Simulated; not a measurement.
# Calculated records

```json
{"subject": "1T-SnSTe monolayer in a perpendicular field", "lattice_ang": [[3.5814, 0.0, -0.0], [-1.7907, 3.1016, -0.0], [0.0, 0.0, 21.3808]], "atoms": [["Te", 0.6667, 0.3333, 0.4209], ["Sn", 1.0, 1.0, 0.5106], ["S", 0.3333, 0.6667, 0.5791]], "method": "plane-wave DFT, RPBE-D3(BJ), built-in PAW (and 9 further levels or steps)", "program": "unnamed code", "settings_of_one_run": "cutoff 420 eV, 12×12×1 k-mesh, smearing width 0.05 eV, 1 layers, stack 1T-SnSTe monolayer", "cost": "17 runs, 11 min in all on 2 threads of Arm Neoverse N1, shared host (the runs of this entry)", "notes": "The program’s warnings: xc potential rough in thin density. Across the functionals the thickness runs from 5.61 to 5.70 Å; those runs use a coarser k-mesh, so they are to be compared with each other. There is no gap over 0.03 eV, with or without the field. Spin-orbit coupling is left out, which matters for the bands of elements this heavy. RPBE with D3(BJ) overbinds, and the relaxed cell is some per cent too small.", "results": {"gap_without_field": "none", "work_function_upper_face": "4.84 eV", "step_between_the_vacuum_levels": "0.839 eV", "equivalent_conductor_thickness_atoms_held": "5.68 Å", "equivalent_conductor_thickness_lda": "5.70 Å", "equivalent_conductor_thickness_pbe": "5.68 Å", "equivalent_conductor_thickness_r2scan": "5.61 Å", "equivalent_conductor_thickness_hse06": "5.61 Å"}}
```

[Logs are printed without paths, hosts, clocks, repeated set-up lines and the standing remarks that a program may print on its own settings, such as how far it seeks lower states.]

[Hosts, paths, dates, database ids (printed as entryN), source tags and the programs' standing remarks are cut or masked in the printed files.]

[Maps of the electrostatic potential energy from the program leave out the sawtooth potential of an applied field or a dipole correction, so their vacuum need not be flat; planar profiles and work functions include it.]
